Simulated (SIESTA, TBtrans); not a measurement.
# Transport through 13 atomic layers of GaAs(001), As-terminated, between Pd(100) leads (relaxed at zero bias, lead layers held), part 2 of 3

Which level of theory is enough for the transmission of 13 atomic layers of GaAs(001), As-terminated, between Pd(100) leads (relaxed at zero bias, lead layers held)? The current runs along the third cell vector; the first and last atoms are layers of the leads.

SIESTA 5.4.2 and TBtrans 5.4.2; PBE, numerical atomic orbitals (DZP), PseudoDojo norm-conserving files converted to PSML; other levels are named step by step (the session's first sound run).

So far. Step 2 (Relaxing the channel): The path lists 5 of the run's 6 geometries; the energy of the last one is missing from the table. From the first geometry to the last the energy changes by -0.479 eV. Step 3 (One principal layer of the lead): SIESTA lists orbital radii in bohr. The longest on the lead's atoms, 7.50 bohr, is 3.97 Å, so two such orbitals overlap up to 7.94 Å; the nearest atoms of layers two apart are 10.05 Å apart.

In doubt: a PseudoDojo file used here is known to give poor structures and forces, which bears on pressures, cells, forces and phonons.

## 4. Self-consistent junction, 0 V, case PBE, DZP, periodic

This step: PBE, numerical atomic orbitals (DZP), PseudoDojo norm-conserving files converted to PSML; periodic run of the junction (SIESTA 5.4.2).

System of this step: 13 atomic layers of GaAs(001), As-terminated, between Pd(100) leads as built, then relaxed. The cell holds 39 atoms: 26 Pd, 7 As and 6 Ga. Cell: a = 3.940 Å, b = 3.940 Å, c = 44.945 Å, α = 90.0°, β = 90.0°, γ = 90.0°. Regions: left electrode layer, 8 atoms (8 Pd); scattering region, 23 atoms (10 Pd, 7 As and 6 Ga); right electrode layer, 8 atoms (8 Pd). The structure's axis is c.

The junction runs as a periodic cell, and its Hamiltonian is saved for the transmission.

Input file DEV.fdf:

```
SystemLabel DEV
NumberOfAtoms 39
NumberOfSpecies 3
%block ChemicalSpeciesLabel
  1 46 Pd
  2 33 As
  3 31 Ga
%endblock ChemicalSpeciesLabel
LatticeConstant 1.0 Ang
%block LatticeVectors
  3.940000 0.000000 0.000000
  0.000000 3.940000 0.000000
  0.000000 0.000000 44.945341
%endblock LatticeVectors
AtomicCoordinatesFormat Ang
%block AtomicCoordinatesAndAtomicSpecies
  0.000000 0.000000 0.985000 1
  1.970000 1.970000 0.985000 1
  1.970000 0.000000 2.955000 1
  0.000000 1.970000 2.955000 1
  0.000000 0.000000 4.925000 1
  1.970000 1.970000 4.925000 1
  1.970000 0.000000 6.895000 1
  0.000000 1.970000 6.895000 1
  0.000000 0.000000 8.893125 1
  1.970000 1.970000 8.851871 1
  1.970000 0.000000 10.812100 1
  0.000000 1.970000 10.933599 1
  -0.000000 -0.000000 12.479684 2
  1.970000 0.000000 14.112467 3
  1.970000 1.970000 15.588410 2
  0.000000 1.970000 17.073373 3
  0.000000 0.000000 18.540642 2
  1.970000 0.000000 20.014798 3
  1.970000 1.970000 21.486197 2
  -0.000000 1.970000 22.959294 3
  -0.000000 0.000000 24.434252 2
  1.970000 0.000000 25.903105 3
  1.970000 1.970000 27.390226 2
  -0.000000 1.970000 28.864321 3
  0.000000 -0.000000 30.493376 2
  1.970000 -0.000000 32.040748 1
  0.000000 1.970000 32.163192 1
  0.000000 -0.000000 34.081895 1
  1.970000 1.970000 34.124627 1
  1.970000 0.000000 36.085866 1
  0.000000 1.970000 36.073824 1
  0.000000 0.000000 38.050341 1
  1.970000 1.970000 38.050341 1
  1.970000 0.000000 40.020341 1
  0.000000 1.970000 40.020341 1
  0.000000 0.000000 41.990341 1
  1.970000 1.970000 41.990341 1
  1.970000 0.000000 43.960341 1
  0.000000 1.970000 43.960341 1
%endblock AtomicCoordinatesAndAtomicSpecies
XC.Functional GGA
XC.Authors PBE
PAO.BasisSize DZP
PAO.EnergyShift 0.01 Ry
PAO.SplitNorm 0.15
Mesh.Cutoff 300 Ry
ElectronicTemperature 300 K
Spin non-polarized
MaxSCFIterations 200
SCF.MustConverge true
SCF.DM.Tolerance 0.0001
SCF.H.Tolerance 0.001 eV
SCF.Mixer.Method Pulay
SCF.Mixer.Weight 0.05
SCF.Mixer.History 10
WriteMullikenPop 1
%block kgrid.MonkhorstPack
  8 0 0 0.0
  0 8 0 0.0
  0 0 2 0.0
%endblock kgrid.MonkhorstPack
%block TS.Elecs
  Left
  Right
%endblock TS.Elecs
%block TS.Elec.Left
  HS ELEC.TSHS
  DM-init bulk
  chemical-potential Left
  semi-inf-direction -A3
  electrode-position 1
  bulk true
  Eta 0.0001 eV
  Out-of-core false
  tbt.Out-of-core false
%endblock TS.Elec.Left
%block TS.Elec.Right
  HS ELEC.TSHS
  DM-init bulk
  chemical-potential Right
  semi-inf-direction +A3
  electrode-position end -1
  bulk true
  Eta 0.0001 eV
  Out-of-core false
  tbt.Out-of-core false
%endblock TS.Elec.Right
%block TS.ChemPots
  Left
  Right
%endblock TS.ChemPots
%block TS.ChemPot.Left
  mu V/2
  contour.eq
    begin
      C-Left
      T-Left
    end
%endblock TS.ChemPot.Left
%block TS.Contour.C-Left
  part circle
  from -110.0 eV + V/2 to -10 kT + V/2
  points 40
  method g-legendre
%endblock TS.Contour.C-Left
%block TS.Contour.T-Left
  part tail
  from prev to inf
  points 10
  method g-fermi
%endblock TS.Contour.T-Left
%block TS.ChemPot.Right
  mu -V/2
  contour.eq
    begin
      C-Right
      T-Right
    end
%endblock TS.ChemPot.Right
%block TS.Contour.C-Right
  part circle
  from -110.0 eV - V/2 to -10 kT - V/2
  points 40
  method g-legendre
%endblock TS.Contour.C-Right
%block TS.Contour.T-Right
  part tail
  from prev to inf
  points 10
  method g-fermi
%endblock TS.Contour.T-Right
TS.Elecs.Neglect.Principal true
TS.Contours.Eq.Pole 2.5 eV
%block TS.Contours.nEq
  neq
%endblock TS.Contours.nEq
%block TS.Contour.nEq.neq
  part line
  from -|V|/2 - 5 kT to |V|/2 + 5 kT
  delta 0.02 eV
  method mid-rule
%endblock TS.Contour.nEq.neq
Diag.ParallelOverK true
SaveElectrostaticPotential true
DM.UseSaveDM true
SolutionMethod diagon
TS.HS.Save true
```

Command:

```bash
> OMP_NUM_THREADS=1 mpirun -n 4 siesta DEV.fdf > periodic.scf0.out
```

The log of the run:

```text
[set-up: chosen lines alone; mixer, timer, moment and ruler lines and repeats of a warning are left out throughout]
                           *  WELCOME TO SIESTA  *
reinit: Reading from file DEV.fdf
reinit: System Label: DEV
Semicore shell(s) with  8 electrons included in the valence for Pd
Semicore shell(s) with 10 electrons included in the valence for As
Semicore shell(s) with 10 electrons included in the valence for Ga
# WARNING: This information might be incomplete!
siesta: System type = bulk
initatomlists: Number of atoms, orbitals, and projectors:     39   728   702
redata: Spin configuration                          = none
redata: Mesh Cutoff                                 =   300.0000 Ry
redata: Max. number of SCF Iter                     =      200
Total number of electrons:   651.000000
siesta: k-grid: Number of k-points = 77
Attempting to read DM from file... Failed...
InitMesh: MESH = 48 x 48 x 480 = 1105920
InitMesh: Mesh cutoff (required, used) =   300.000   315.221 Ry
[...]
iscf     Eharris(eV)        E_KS(eV)     FreeEng(eV)     dDmax    Ef(eV) dHmax(eV)
   scf:    1  -127647.164374  -128257.588376  -128257.717190  1.016650 -4.758189111.502129
   scf:    2    71177.308770   -64414.233538   -64414.319989  2.206788 -1.695040**********
   scf:    3  -122027.489096  -128227.716126  -128227.811283  2.218359 -4.406957125.889668
   scf:    4  -128495.248384  -128487.093281  -128487.214916  0.185571 -4.588833 34.352751
   scf:    5  -128271.313134  -128422.803996  -128422.929778  0.071725 -4.593112 72.569282
   scf:    6  -128482.443359  -128487.387055  -128487.511989  0.051994 -4.596053 36.008066
   scf:    7  -128508.582255  -128499.898486  -128500.022906  0.031001 -4.578617 23.216341
   scf:    8  -128505.115405  -128504.167107  -128504.295257  0.034699 -4.574023 17.384132
   scf:    9  -128508.490356  -128507.397279  -128507.527926  0.022777 -4.574360 13.301357
   scf:   10  -128511.134706  -128509.742455  -128509.876344  0.029246 -4.595731  7.391195
   scf:   11  -128509.622119  -128510.468745  -128510.605726  0.060417 -4.659123  5.236411
   scf:   12  -128509.366124  -128510.498431  -128510.634729  0.017924 -4.679000  4.737814
   scf:   13  -128510.982084  -128510.782318  -128510.918723  0.003502 -4.682022  2.699589
   scf:   14  -128510.907834  -128510.891819  -128511.028860  0.005857 -4.690829  1.356477
   scf:   15  -128510.913992  -128510.920185  -128511.057623  0.009687 -4.706503  0.840074
   scf:   16  -128510.939051  -128510.932072  -128511.069818  0.004347 -4.711205  0.447119
   scf:   17  -128510.942659  -128510.941036  -128511.079158  0.007515 -4.719697  0.331274
   scf:   18  -128510.943235  -128510.943674  -128511.081966  0.002623 -4.721975  0.180811
   scf:   19  -128510.943243  -128510.944402  -128511.082887  0.001927 -4.721711  0.221647
   scf:   20  -128510.944698  -128510.945277  -128511.083782  0.000522 -4.721409  0.107803
   scf:   21  -128510.946702  -128510.946250  -128511.085031  0.002993 -4.721930  0.083201
   scf:   22  -128510.947238  -128510.946892  -128511.085767  0.001362 -4.719469  0.058682
   scf:   23  -128510.946981  -128510.946980  -128511.085943  0.001094 -4.718714  0.041609
   scf:   24  -128510.946969  -128510.946991  -128511.085983  0.000529 -4.718468  0.041739
   scf:   25  -128510.946935  -128510.946980  -128511.086037  0.000996 -4.718477  0.025501
   scf:   26  -128510.946970  -128510.946977  -128511.086047  0.000136 -4.718507  0.021786
   scf:   27  -128510.946975  -128510.946980  -128511.086065  0.000156 -4.718432  0.015815
   scf:   28  -128510.946935  -128510.946964  -128511.086082  0.000335 -4.718324  0.010722
   scf:   29  -128510.946949  -128510.946959  -128511.086083  0.000081 -4.718213  0.008736
   scf:   30  -128510.946949  -128510.946954  -128511.086086  0.000076 -4.718151  0.006630
   scf:   31  -128510.946943  -128510.946949  -128511.086088  0.000062 -4.718058  0.005185
   scf:   32  -128510.946937  -128510.946943  -128511.086089  0.000038 -4.717981  0.004808
   scf:   33  -128510.946932  -128510.946938  -128511.086089  0.000038 -4.717913  0.004057
   scf:   34  -128510.946908  -128510.946923  -128511.086090  0.000086 -4.717770  0.002221
   scf:   35  -128510.946916  -128510.946920  -128511.086090  0.000026 -4.717732  0.000893
SCF Convergence by DM+H criterion
max |DM_out - DM_in|         :     0.0000262511
max |H_out - H_in|      (eV) :     0.0008926471
SCF cycle converged after 35 iterations
[...]
siesta: E_KS(eV) =          -128510.9469
[...]
Max    0.252040    constrained
[...]
siesta: Final energy (eV):
siesta:  Band Struct. =  -19552.985613
siesta:       Kinetic =   56897.664612
siesta:       Hartree =  235915.120351
siesta:         Edftu =       0.000000
siesta:       Eso     =       0.000000
siesta:    Ext. field =       0.000000
siesta:         Exch. =  -21650.675675
siesta:         Corr. =   -1259.104958
siesta:     Bulk bias =       0.000000
siesta:   Exch.-corr. =  -22909.780633
siesta:  Ion-electron = -530645.192058
siesta:       Ion-ion =  132231.240809
siesta:       Ekinion =       0.000000
siesta: D3 dispersion =       0.000000
siesta:         Total = -128510.946920
siesta:         Fermi =      -4.717732
[...]
WARNING: BASIS_ENTHALPY and BASIS_HARRIS_ENTHALPY files are deprecated. They will be removed in future releases.
[...]
Job completed
Job completed
```

Elapsed: 16 min, on 4 MPI ranks of Arm Neoverse V2, shared host; peak memory 1.9 GiB.

Numbers from this step:

| Quantity | Value |
| --- | --- |
| free energy | -128511.0861 eV |
| Fermi energy | -4.718 eV |
| orbitals | 728 |
| lead step | 0.01171 eV |

This run is periodic; the leads' self-energies come in only at the next step. Counted from each run's Fermi level, the end layer's on-site energies lie 0.012 eV from those of the bulk electrode, a small step on average.

## 5. T(E) at 0 V, case PBE, DZP, periodic

This step: PBE, numerical atomic orbitals (DZP), PseudoDojo norm-conserving files converted to PSML; Hamiltonian of the periodic cell between leads' self-energies (TBtrans 5.4.2).

T(E) comes from the Green function of the saved Hamiltonian with both leads attached, energy by energy.

Input file TBT.fdf:

```
TS.Voltage 0 eV
TBT.HS DEV.TSHS
%block TBT.k
  14 0 0 0.0
  0 14 0 0.0
  0 0 1 0.0
%endblock TBT.k
%block TBT.Contour.line
  from -1.02 eV to 1.02 eV
  delta 0.04 eV
  method mid-rule
%endblock TBT.Contour.line
TBT.T.Bulk true
TBT.DOS.Gf true
TBT.T.Eig 0
TBT.Elecs.Eta 0.0001 eV
%include DEV.fdf
```

Command:

```bash
> OMP_NUM_THREADS=1 mpirun -n 4 tbtrans TBT.fdf > periodic.tbt0.out
```

The log of the run:

```text
[set-up: chosen lines alone; mixer, timer, moment and ruler lines and repeats of a warning are left out throughout]
                           *  WELCOME TO TBtrans  *
reinit: Reading from file TBT.fdf
reinit: System Label: DEV
tbt: Number of transport k-points = 100
tbt: Electronic temperature (reference)             =  300.0000 K
tbt: No applied bias
tbt:           >> Electrodes <<
tbt: >> Left
tbt:   Chemical shift                               =    0.000000 eV
tbt:   Electronic temperature                       =  300.000000 K
tbt:   Electrode self-energy imaginary Eta          =  0.1000E-03 eV
tbt: >> Right
tbt:   Chemical shift                               =    0.000000 eV
tbt:   Electronic temperature                       =  300.000000 K
tbt:   Electrode self-energy imaginary Eta          =  0.1000E-03 eV
ts:              >> TBtrans contour <<
 Left principal cell is perfect!
 Right principal cell is perfect!
Region (23): [A]-device
  [ 9 -- 31 ]
  [ 1 -- 8 ]
  [ 9 -- 14 ]
  [ 32 -- 39 ]
  [ 25 -- 31 ]
Region (4): [TRI] device region
tbt: [memory] sum of electrode and sparse: 17.662 MB
tbt: Estimated file size of DEV.TBT.nc: 14.232 MB
[...]
Currents (ensure entire Fermi function window):
Left -> Right, V [V] / I [A]:  0.00000     V /  0.00000     A
Left -> Right, V [V] / P [W]:  0.00000     V /  0.00000     W
```

Run time: 7 min. Hardware: 4 MPI ranks; peak memory 0.26 GiB.

This step gave:

| Item | Value |
| --- | --- |
| transmission at the Fermi level | 0.03582 |
| open channels of the lead | 3.163 |
| conductance | 0.03108 G₀ |
| conductance per area | 1.55e13 S/m² |

One spin. The transmission by energy, zero at the Fermi level:

```csv
energy (eV),transmission
-1.000,0.106
-0.920,0.0798
-0.800,0.0456
-0.720,0.0500
-0.680,0.0746
-0.600,0.0312
-0.520,0.0236
-0.440,0.0217
-0.320,0.0231
-0.240,0.0228
-0.160,0.0245
-0.040,0.0307
0.000,0.0358
0.040,0.0255
0.160,0.0580
0.240,0.0217
0.320,0.0177
0.440,0.0202
0.520,0.0251
0.600,0.0344
0.720,0.0551
0.800,0.0672
0.920,0.0842
1.000,0.106
```

At the mean Fermi level; k in fractions of b1, b2. Transmission by k, the first 40 of 100 rows:

| k1 | k2 | weight | t |
| --- | --- | --- | --- |
| -0.4286 | 0 | 0.0102 | 0.09423 |
| -0.3571 | 0 | 0.0102 | 0.0479 |
| -0.2857 | 0 | 0.0102 | 0.001957 |
| -0.2143 | 0 | 0.0102 | 7.53e-4 |
| -0.1429 | 0 | 0.0102 | 0.0375 |
| -0.07143 | 0 | 0.0102 | 0.3861 |
| 0 | 0 | 0.005102 | 0.6236 |
| 0.5 | 0 | 0.005102 | 0.05715 |
| -0.4286 | 0.07143 | 0.0102 | 0.05737 |
| -0.3571 | 0.07143 | 0.0102 | 0.007096 |
| -0.2857 | 0.07143 | 0.0102 | 0.005845 |
| -0.2143 | 0.07143 | 0.0102 | 0.04811 |
| -0.1429 | 0.07143 | 0.0102 | 0.3773 |
| -0.07143 | 0.07143 | 0.0102 | 0.2453 |
| 0 | 0.07143 | 0.0102 | 0.3571 |
| 0.07143 | 0.07143 | 0.0102 | 0.2453 |
| 0.1429 | 0.07143 | 0.0102 | 0.3773 |
| 0.2143 | 0.07143 | 0.0102 | 0.04811 |
| 0.2857 | 0.07143 | 0.0102 | 0.005845 |
| 0.3571 | 0.07143 | 0.0102 | 0.007096 |
| 0.4286 | 0.07143 | 0.0102 | 0.05737 |
| 0.5 | 0.07143 | 0.0102 | 0.0308 |
| -0.4286 | 0.1429 | 0.0102 | 1.00e-3 |
| -0.3571 | 0.1429 | 0.0102 | 0.002657 |
| -0.2857 | 0.1429 | 0.0102 | 0.003681 |
| -0.2143 | 0.1429 | 0.0102 | 0.003073 |
| -0.1429 | 0.1429 | 0.0102 | 0.04148 |
| -0.07143 | 0.1429 | 0.0102 | 0.05534 |
| 0 | 0.1429 | 0.0102 | 0.03843 |
| 0.07143 | 0.1429 | 0.0102 | 0.05534 |
| 0.1429 | 0.1429 | 0.0102 | 0.04148 |
| 0.2143 | 0.1429 | 0.0102 | 0.003073 |
| 0.2857 | 0.1429 | 0.0102 | 0.003681 |
| 0.3571 | 0.1429 | 0.0102 | 0.002657 |
| 0.4286 | 0.1429 | 0.0102 | 1.00e-3 |
| 0.5 | 0.1429 | 0.0102 | 6.61e-4 |
| -0.4286 | 0.2143 | 0.0102 | 1.65e-4 |
| -0.3571 | 0.2143 | 0.0102 | 6.23e-5 |
| -0.2857 | 0.2143 | 0.0102 | 6.33e-4 |
| -0.2143 | 0.2143 | 0.0102 | 0.00216 |

Mulliken DOS an atom, one spin over height of the atomic layer and energy from the Fermi level.

log10 of the mean of each cell in states/eV. Values, 12 rows by 16 columns:
```
-0.3 -0.8 -0.8 -1.1 -1.3 -1.4 -1.5 -1.5 -1.5 -1.4 -1.3 -1.1 -0.8 -0.7 -0.8 -0.9
-0.2 -0.9 -0.9 -1.1 -1.4 -1.5 -1.7 -1.7 -1.7 -1.6 -1.4 -1.2 -1.0 -0.9 -0.9 -1.0
-0.2 -0.8 -0.8 -1.1 -1.4 -1.6 -1.7 -1.8 -1.8 -1.6 -1.4 -1.1 -0.8 -0.7 -0.8 -0.9
 0.5  0.8  0.9  0.6 -0.2 -0.7 -1.4 -1.8 -1.8 -1.7 -1.4 -1.2 -0.9 -0.7 -0.7 -0.8
 0.2 -0.7 -0.7 -1.0 -1.3 -1.5 -1.7 -1.6 -1.7 -1.5 -1.3 -1.0 -0.7 -0.6 -0.5 -0.6
 0.1 -0.5 -0.7 -0.9 -1.3 -1.5 -1.7 -1.7 -1.8 -1.6 -1.3 -1.0 -0.8 -0.5 -0.2 -0.1
 0.4 -0.4 -0.8 -1.0 -1.3 -1.5 -1.7 -1.7 -1.7 -1.5 -1.3 -1.0 -0.8 -0.3  0.0  0.2
 0.3 -0.2 -0.8 -0.9 -1.2 -1.5 -1.7 -1.8 -1.7 -1.5 -1.2 -0.9 -0.8 -0.2  0.1  0.2
 0.2 -0.3 -0.8 -0.9 -1.3 -1.5 -1.7 -1.8 -1.8 -1.5 -1.3 -1.0 -0.8 -0.3  0.0  0.0
 0.2 -0.3 -0.9 -1.0 -1.3 -1.3 -1.5 -1.4 -1.5 -1.3 -1.3 -1.0 -0.9 -0.3  0.0 -0.1
 0.4 -0.3 -0.9 -1.0 -1.2 -1.1 -1.2 -1.0 -1.2 -1.1 -1.1 -1.0 -0.9 -0.3  0.0  0.0
 0.2 -0.3 -1.0 -1.1 -1.2 -1.2 -1.3 -1.2 -1.4 -1.2 -1.2 -1.1 -1.0 -0.3  0.0 -0.1
```
Columns: height of the atomic layer (Å) from 8.87 to 36.1 (not evenly spaced); rows upwards: energy from the Fermi level (eV) from -1 to 1.

One spin. Open channels of the lead against energy, zero at the Fermi level:

```
energy (eV)  open channels of the lead
     -1.000                       4.45
     -0.920                       4.53
     -0.800                       4.30
     -0.720                       4.36
     -0.600                       4.65
     -0.520                       4.45
     -0.440                       4.55
     -0.320                       4.73
     -0.240                       4.61
     -0.160                       4.95
     -0.040                       3.65
      0.000                       3.16
      0.040                       2.69
      0.160                       1.98
      0.240                       1.47
      0.320                       1.19
      0.440                       1.31
      0.520                       1.31
      0.600                       1.29
      0.720                       1.33
      0.800                       1.33
      0.920                       1.45
      1.000                       1.45
```

One spin; device region. The density of states, device by energy, zero at the Fermi level; read off at these points:

energy (eV), density of states, device (states/eV) and a bar:
```
   -1.000         11 ##
   -0.920         11 ##
   -0.800         17 ###
   -0.720         12 ##
   -0.600         11 ##
   -0.520         10 ##
   -0.440         12 ##
   -0.320         13 ##
   -0.240         14 ##
   -0.160         15 ###
   -0.040         15 ###
    0.000          9 #
    0.040         10 ##
    0.160          6 #
    0.240          6 #
    0.320          3 
    0.440        140 ##############################
    0.520          5 #
    0.600          3 
    0.720          4 
    0.800          3 
    0.920          4 
    1.000          3
```

The conductance is 0.0311 G0. That is a thermal mean; T at the Fermi level itself gives 0.0358 G0, and T(E) is not smooth near it. By hand: With G0 = 2e²/h = 77.48 µS, G = 0.0311 × 77.48 µS = 2.41 µS, a resistance of 415 kΩ a cell. Per area that is a resistance of 0.0645 Ω µm². The largest transmission lies at normal incidence, 0.62.

## 6. Self-consistent junction, 0 V, case basis SZP

This step: PBE, numerical atomic orbitals (SZP), PseudoDojo norm-conserving files converted to PSML; periodic run of the junction (SIESTA 5.4.2).

Changed here: basis SZP. A smaller basis is cheaper as a rule and a larger one more complete; the conductance shows what that is worth. The electrode was run again at this level first.

Edit DEV.fdf of step 4 so:

```diff
@@ -58,3 +58,3 @@
 XC.Authors PBE
-PAO.BasisSize DZP
+PAO.BasisSize SZP
 PAO.EnergyShift 0.01 Ry
@@ -89,3 +89,3 @@
   Eta 0.0001 eV
-  Out-of-core false
+  Out-of-core true
   tbt.Out-of-core false
@@ -100,3 +100,3 @@
   Eta 0.0001 eV
-  Out-of-core false
+  Out-of-core true
   tbt.Out-of-core false
```

Command:

```bash
> OMP_NUM_THREADS=1 mpirun -n 4 siesta DEV.fdf > szp.scf0.out
```

The log of the run:

```text
[...]
initatomlists: Number of atoms, orbitals, and projectors:     39   520   702
siesta: k-grid: Number of k-points = 77
Attempting to read DM from file... Failed...
InitMesh: MESH = 48 x 48 x 480 = 1105920
[...]
iscf     Eharris(eV)        E_KS(eV)     FreeEng(eV)     dDmax    Ef(eV) dHmax(eV)
[...]
scf:   36  -128499.411157  -128499.411159  -128499.551528  0.000016 -4.972216  0.003725
   scf:   37  -128499.411142  -128499.411151  -128499.551528  0.000043 -4.972133  0.002126
   scf:   38  -128499.411139  -128499.411145  -128499.551529  0.000048 -4.972101  0.002996
   scf:   39  -128499.411137  -128499.411141  -128499.551529  0.000040 -4.972075  0.000955
[...]
SCF Convergence by DM+H criterion
max |DM_out - DM_in|         :     0.0000397239
max |H_out - H_in|      (eV) :     0.0009548545
SCF cycle converged after 39 iterations
siesta:         Total = -128499.411141
siesta:         Fermi =      -4.972075
Job completed
```

Wall time 7.4 min (4 MPI ranks); peak memory 1.6 GiB.

Numbers from this step:

```
free energy  : -128499.5515 eV
Fermi energy : -4.972 eV
orbitals     : 520
lead step    : 0.01611 eV
```

Counted from each run's Fermi level, the end layer's on-site energies lie 0.016 eV from those of the bulk electrode, a small step on average. The largest force on an atom between the electrode layers is 0.35 eV/Å.

(Continued in part 3 of 3.)

[Logs are printed without paths, hosts, clocks, repeated set-up lines and the standing remarks that a program may print on its own settings, such as how far it seeks lower states.]

[Hosts, paths, dates, database ids (printed as entryN), source tags and the programs' standing remarks are cut or masked in the printed files.]

[The hand estimate by Mott's formula is printed only where it lies within 25 % of the full integral.]
